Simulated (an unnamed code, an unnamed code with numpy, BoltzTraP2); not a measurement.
# Lu2PN (invented, CuAu-ordered zincblende type): Seebeck coefficient, 300 K against p-type doping, fitted and tested on a withheld row

System: Lu2PN (invented, CuAu-ordered zincblende type), 1 N, 1 P and 2 Lu in the cell, space group P-4m2. Cell as run: a = 3.991, b = 3.991, c = 5.542 Å, angles 90.0, 90.0, 90.0°, 4 atoms. From the study “Carriers in Lu2PN (invented, CuAu-ordered zincblende type)”.

Method: DFT PBE, scalar-relativistic, plane waves, PAW (unnamed code). Settings shared by all rows: cutoff 420 eV. Semilocal functionals usually give gaps that are too small, and light masses that are too light along with them. Spin–orbit coupling is left out, which can shift and split bands of the heavier elements. The structure was built on a prototype and is not known to exist; its stability against other structures was not tested.

Boltzmann transport in rigid bands with a constant relaxation time, without phonon drag. Mean of the diagonal.

The table, with one value held back:

```tsv
p-type doping (cm⁻³)	Seebeck coefficient, 300 K (μV/K)
1.000e17	490.2
1.000e18	690.2
3.000e18	602.0
1.000e19	499.2
3.000e19	405.2
1.000e20	?
3.000e20	212.9
1.000e21	118.2
```

Q: Fit the rows given and predict the Seebeck coefficient, 300 K at p-type doping = 1.000e20 cm⁻³.

**Law.** For a non-degenerate semiconductor the Seebeck coefficient moves by (k/e) ln 10 = 198 μV/K for each decade of carriers, a straight line in log10 n. Only rows with |S| over 200 μV/K (a picked bound, near the onset of degeneracy) and past any maximum of |S| are used. In symbols, S = c0 + c1 log10 n, with Seebeck coefficient, 300 K in μV/K.

**Fit.** Least squares on 4 rows: the means are 19.3578 for log10 n and 429.825 for the value; the sums about the means are Sxx = 2.17065 and Sxy = -422.192. So c1 = Sxy/Sxx = -194.5 and c0 = 429.825 − c1 × 19.3578 = 4194.92.

```tsv
p-type doping (cm⁻³)	log10 n	computed	fit	computed − fit
3.000e18	18.477	602.0	601.14	0.86
1.000e19	19	499.2	499.42	-0.22
3.000e19	19.477	405.2	406.64	-1.44
3.000e20	20.477	212.9	212.14	0.76
```

The slope is -194 μV/K a decade, 98 % of the non-degenerate 198.

**Prediction.** At p-type doping = 1.000e20 cm⁻³, log10 n = 20, so the law predicts 304.92 μV/K. The computed value is 303.4 μV/K, 1.52 below the prediction (0.5 % of it). The row lies between fitted rows, so this is an interpolation. The miss is 1.6 times the rms residual of the fit, 0.93.

Wall times in the study that this comes from, which may hold more runs than are used here (unnamed code, PBE, Lu2PN, 4 atoms, cutoff 420 eV), all on 2 threads of Arm Neoverse V2, shared host:

| run | k-mesh | dense mesh | runs | wall time |
| --- | --- | --- | --- | --- |
| SCF | 4×4×4 | – | 1 | 4.8 s |
| cell relaxation | 4×4×4 | – | 1 | 34 s |
| cell relaxation | 10×10×6 | – | 2 | 1.8 to 2.2 min each |
| SCF | 10×10×6 | – | 2 | 18 to 19 s each |
| SCF, dense-mesh levels and bands, from a saved state | 10×10×6 | 14×14×10 | 1 | 55 s |
| SCF and states at listed k-points, from a saved state | 10×10×6 | – | 1 | 41 s |

[Launcher and loader lines and one remark on files are left out of these logs.]

[Logs are printed without paths, hosts, clocks, repeated set-up lines and the standing remarks that a program may print on its own settings, such as how far it seeks lower states.]

[Hosts, paths, dates, database ids (printed as entryN), source tags and the programs' standing remarks are cut or masked in the printed files.]
